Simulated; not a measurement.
# Thickness series of a Ir/BeO/Os junction, part 6 of 6

How fast does the current through Ir/BeO/Os fall with each added layer? The lower electrode is Ir fcc(111), the upper one Os hcp(0001); the barrier is BeO zinc blende(111) (whole bilayers). In the first transport cell, after relaxation, the nearest pair of electrode and barrier is Ir–O at 2.16 Å, along the normal, at the lower face and Os–Be at 2.64 Å, along the normal, at the upper one. All share a net of side 2.719 Å, which strains the lower electrode by -0.6 %, the upper one by -1.1 % and the barrier by +0.7 %, against typed lattice constants near PBE's. The first steps treat the bulk electrodes alone.

PBE DFT, plane waves, PAW files (the session's first sound run).

So far. Step 10 (Conductance on a fine mesh, atomic planes in the …): G = 4.1e8 S/m² (1/G = 2432 Ω µm²), 0.069 times the step before of this kind. Apart from band edges and resonances, the largest error estimate is 16 %, from the mesh across the current. For edges and narrow resonances that could lie between the energies solved the program puts 383 %, while dropping every other energy moves G by 0.2 %.

## (14) A repeat with changed settings, 23 atoms

This step: PBE DFT, plane waves, PAW files; ballistic transmission by layer matching between semi-infinite leads; changed: hamiltonian.xc = "rpbe", crystal.symmetry = {"detect": false}, scf.convergence.dr2_threshold = 1e-09.

System of this step: Ir/BeO/Os. The cell holds 23 atoms: 8 Ir, 2 O, 2 Be and 11 Os. Its edges and angles: a = 2.719 Å, b = 2.719 Å, c = 59.018 Å, α = 90.0°, β = 90.0°, γ = 120.0°. Regions: left electrode, 8 atoms (8 Ir); barrier, 4 atoms (2 O and 2 Be); right electrode, 11 atoms (11 Os). Vacuum lies along c.

This run repeats an earlier one, its twin (the conductance run, 4 atomic planes between the electrodes), with three settings changed (hamiltonian.xc, crystal.symmetry.detect, scf.convergence.dr2_threshold; files written aside). It is meant to test how much rests on the functional and whether the numerical route changes the result or only the time. Where the input is shown as a difference, that is against the step before, not the twin.

Input file input.yaml:

```yaml
crystal:
  lattice:
    - [2.719, 0.0, 0.0]
    - [-1.3595, 2.3547230729, 0.0]
    - [0.0, 0.0, 59.0183711386]
  atoms:
    - { symbol: Ir, position: [0.66666667, 0.33333333, 0.1186071365] }
    - { symbol: Ir, position: [0.0, 0.0, 0.1566245604] }
    - { symbol: Ir, position: [0.33333333, 0.66666667, 0.1946419843] }
    - { symbol: Ir, position: [0.66666667, 0.33333333, 0.2326594082] }
    - { symbol: Ir, position: [0.0, 0.0, 0.2706768321] }
    - { symbol: Ir, position: [0.33333333, 0.66666667, 0.308694256] }
    - { symbol: Ir, position: [0.66666667, 0.33333333, 0.3467116799] }
    - { symbol: Ir, position: [0.0, 0.0, 0.3837074902] }
    - { symbol: O, position: [0.0, 0.0, 0.4203509445] }
    - { symbol: Be, position: [0.33333333, 0.66666667, 0.4284812582] }
    - { symbol: O, position: [0.33333333, 0.66666667, 0.4571030549] }
    - { symbol: Be, position: [0.66666667, 0.33333333, 0.4661926779] }
    - { symbol: Os, position: [0.66666667, 0.33333333, 0.5109284877] }
    - { symbol: Os, position: [0.33333333, 0.66666667, 0.5475035619] }
    - { symbol: Os, position: [0.66666667, 0.33333333, 0.5846023732] }
    - { symbol: Os, position: [0.33333333, 0.66666667, 0.6217011845] }
    - { symbol: Os, position: [0.66666667, 0.33333333, 0.6587999958] }
    - { symbol: Os, position: [0.33333333, 0.66666667, 0.6958988071] }
    - { symbol: Os, position: [0.66666667, 0.33333333, 0.7329976184] }
    - { symbol: Os, position: [0.33333333, 0.66666667, 0.7700964297] }
    - { symbol: Os, position: [0.66666667, 0.33333333, 0.8071952409] }
    - { symbol: Os, position: [0.33333333, 0.66666667, 0.8442940522] }
    - { symbol: Os, position: [0.66666667, 0.33333333, 0.8813928635] }
  symmetry: { detect: false }
kpoints:
  mp_grid: { grid: [12, 12, 1] }
scf:
  occupations: { method: fermi_dirac, width: 0.1 }
  max_iter: 150
  convergence: { dr2_threshold: 1.0e-09 }
hamiltonian:
  xc: rpbe
output:
  transmission:
    kmesh: [30, 30]
    e_range: [-0.26, 0.27]
    de: 0.0375
    leads: [[3, 4], [17, 19]]
```

Launch:

```bash
dft run input.yaml --threads 4 --pin off --max-ram 10240MiB --backend cpu --events-out ev --progress --plain --runs-dir out
```

Numbers of over 12 decimals in the logs are rounded to 6 here.

What it wrote:

```text
[...]
Crystal: 23 atoms, lattice volume = 377.865 Å³
Basis set: ecut = 420 eV, 7427 PW (Γ)
Bands: 197, of which v1, the nominal top of the filled ones, is band 164 counted from 1 (163 counted from 0)
Symmetry: 1 space group operations
k-points: 74 of 144 (time reversal used)
[...]
SCF iter   1: F=—  HF=-222292.670335 eV  |F-HF|=—  |Δ(HF+E_count)|=         —  Δρ=2.58e-2  dr2=5.32e2  ethr=1.77e-3  ⟨swp⟩=7.0  Hψ=58249  notcnv=0  defer=194
[...]
SCF iter  13: F=-222291.917292 eV  HF=-222291.917292 eV  |F-HF|=4.66e-10  |Δ(HF+E_count)|=  1.75e-10  Δρ=2.21e-7  dr2=7.51e-10  ethr=1.00e-12  ⟨swp⟩=10.0  Hψ=56750  notcnv=0
SCF 1 converged in 13 iterations: F = -222291.917292 eV  dr2 = 7.51e-10
[...]
transmission: 2215 of 22148 steps passed
transmission: 4432 of 22148 steps passed
[...]
transmission: 22148 of 22148 steps passed
SCF converged after 13 iterations
Free energy (F): -222291.917292 eV
[...]
Internal energy: -222291.402014 eV  (E = F + TS)
E sigma→0 (E₀):  -222291.659653 eV
Entropy (-TS):   -0.515277 eV (-22.403 meV/atom)
Fermi energy:    17.887603 eV
[...]
--- Band table (eV; the first three rows and the last of 74) ---
  k-point 0: bands = [... 160 lower, 16.6482, 16.7039, 16.7039, 16.7441, 16.7441, 16.8354, 16.9635, 16.9635, ... 29 higher]
  k-point 1: bands = [... 160 lower, 16.4715, 16.5026, 16.5274, 16.5790, 16.7030, 16.7635, 16.8437, 16.8464, ... 29 higher]
  k-point 2: bands = [... 160 lower, 16.1899, 16.2533, 16.3300, 16.4505, 16.5328, 16.6240, 16.6287, 16.8158, ... 29 higher]
  k-point 73: bands = [... 160 lower, 19.0377, 19.1349, 19.1469, 19.2593, 19.2663, 19.2668, 19.3522, 19.5494, ... 29 higher]
--- Transmission ---
  basis      : 55 plane waves across, 49 finite elements along
  points     : 452, standing for a mesh of 30 x 30
[...]
filled         : 13.5 meV under the level at which it is neutral
    channels       : 1.602222e0 a spin
[...]
slowest decay  : 0.0522 /Å at (0.3333, 0.3333)
[...]
filled         : 10.6 meV under the level at which it is neutral
    channels       : 1.187778e0 a spin
[...]
slowest decay  : 0.0530 /Å at (-0.1667, 0.3333)
  junction   : crystal 0 to crystal 1, 14.16 to 38.48 Å
    transmission   : 1.776185e-2 a spin
[...]
resistance     : 4.9520e-2 Ω µm² beyond half of each lead's own
```

Wall time 12 min (4 threads of Intel Xeon Platinum 8259CL at 2.50GHz (Skylake/Cascade Lake), shared host); peak memory 4.1 GiB; 42 min of CPU time.

This step gave:

| Property | Result |
| --- | --- |
| free energy | -222291.9173 eV |
| Fermi energy | 17.89 eV |
| transmission at the Fermi level (a spin, zone mean) | 0.01776 |
| channels of the lower lead | 1.602 |
| potential step in the lower lead | 9.9 meV |
| potential step in the upper lead | 11 meV |
| junction conductance | 1.99e13 S/m² |
| error estimates by source, in the log's order | 0.3, 0.2, 32.4, 15.1, 5.9 % |
| resistance-area product beyond the leads | 0.04952 Ω um² |

One spin. Transmission, zone mean against energy, zero at the Fermi level:

| energy (eV) | transmission, zone mean |
| --- | --- |
| -0.260 | 0.0129 |
| -0.223 | 0.00901 |
| -0.185 | 0.00939 |
| -0.147 | 0.0101 |
| -0.110 | 0.00924 |
| -0.072 | 0.0104 |
| -0.035 | 0.0166 |
| 0.003 | 0.0178 |
| 0.040 | 0.0110 |
| 0.077 | 0.00991 |
| 0.115 | 0.00883 |
| 0.152 | 0.00885 |
| 0.190 | 0.00983 |
| 0.228 | 0.0122 |
| 0.265 | 0.0155 |

One spin. The open channels, zone mean by energy, zero at the Fermi level:

| energy (eV) | lower lead | upper lead |
| --- | --- | --- |
| -0.260 | 1.48 | 1.28 |
| -0.223 | 1.50 | 1.23 |
| -0.185 | 1.54 | 1.23 |
| -0.147 | 1.55 | 1.21 |
| -0.110 | 1.58 | 1.19 |
| -0.072 | 1.58 | 1.21 |
| -0.035 | 1.59 | 1.19 |
| 0.003 | 1.60 | 1.19 |
| 0.040 | 1.57 | 1.15 |
| 0.077 | 1.59 | 1.15 |
| 0.115 | 1.66 | 1.14 |
| 0.152 | 1.67 | 1.17 |
| 0.190 | 1.67 | 1.23 |
| 0.228 | 1.67 | 1.21 |
| 0.265 | 1.64 | 1.19 |

Transmission over k1 and k2. At 0.0025 eV from the Fermi level.

Ten even steps from '_' (0.000) to '@' (0.275), each cell a mean:
```
......____@@__________**--____......______________________..
__________##____________++::________________________________
__..________________________________....____________________
::**##::__________________________::##**::__________________
____________________________________________________________
____________________________________________________________
..________________________________________________::________
..**______________________________________________##________
__..##..__________________________________________@@________
..____::__________________________________________::____....
__..____________________________________________________....
......____..__________________________________________..____
__________##__________________________________________::++__
__________@@____________________________________________::**
::________::________________________________________________
____________________________________________________________
____________________________________________________________
..__________________..--==..__________________________..==--
..__________________..--==..__________________________..----
__________________________________--::____________++________
..________________________......____**==__________@@____....
__..______::________::____....__..____::::________++______..
```
Columns: k1 (b1) from -0.5 to 0.467; rows upwards: k2 (b2) from -0.5 to 0.467.

The conductance is 2.0e13 S/m² against 2.0e13 S/m² in the twin: a change of -2 %, at 5.0 times the CPU time.

## (15) Results

```
1/G at 7.51 Å gap : 0.0490 Ω um²
1/G at 16.3 Å gap : 2432 Ω um²
decay constant β  : 1.23 Å⁻¹
```

In words: A fit of ln G against d gives β = 1.2 Å⁻¹, and step by step the slopes are 1.17, 1.43, 1.08 and 1.22 Å⁻¹. They differ by more than a fifth, so the fit is an average; how much of this is a real bend and how much error of the runs wasn't traced. At the Fermi level the layers of the barrier in the wide-window run (8 planes) hold from 1.6e-4 to 0.071 states an eV and atom. For band edges and narrow resonances between the energies solved the program's estimate reaches 383 %, so such features can't be ruled out. The program's largest other error estimate on these conductances is 39 %, from the mesh across the current, in the run that gave 1.5e12 S/m². No spin-orbit coupling, phonons, disorder or image charges enter; the interfaces are ordered, one cell wide and lattice-matched by strain. Semilocal gaps are too small, which can bring a band edge of the barrier nearer to the Fermi level than it is.

[Logs are printed without paths, hosts, clocks, repeated set-up lines and the standing remarks that a program may print on its own settings, such as how far it seeks lower states.]

[Hosts, paths, dates, database ids (printed as entryN), source tags and the programs' standing remarks are cut or masked in the printed files.]
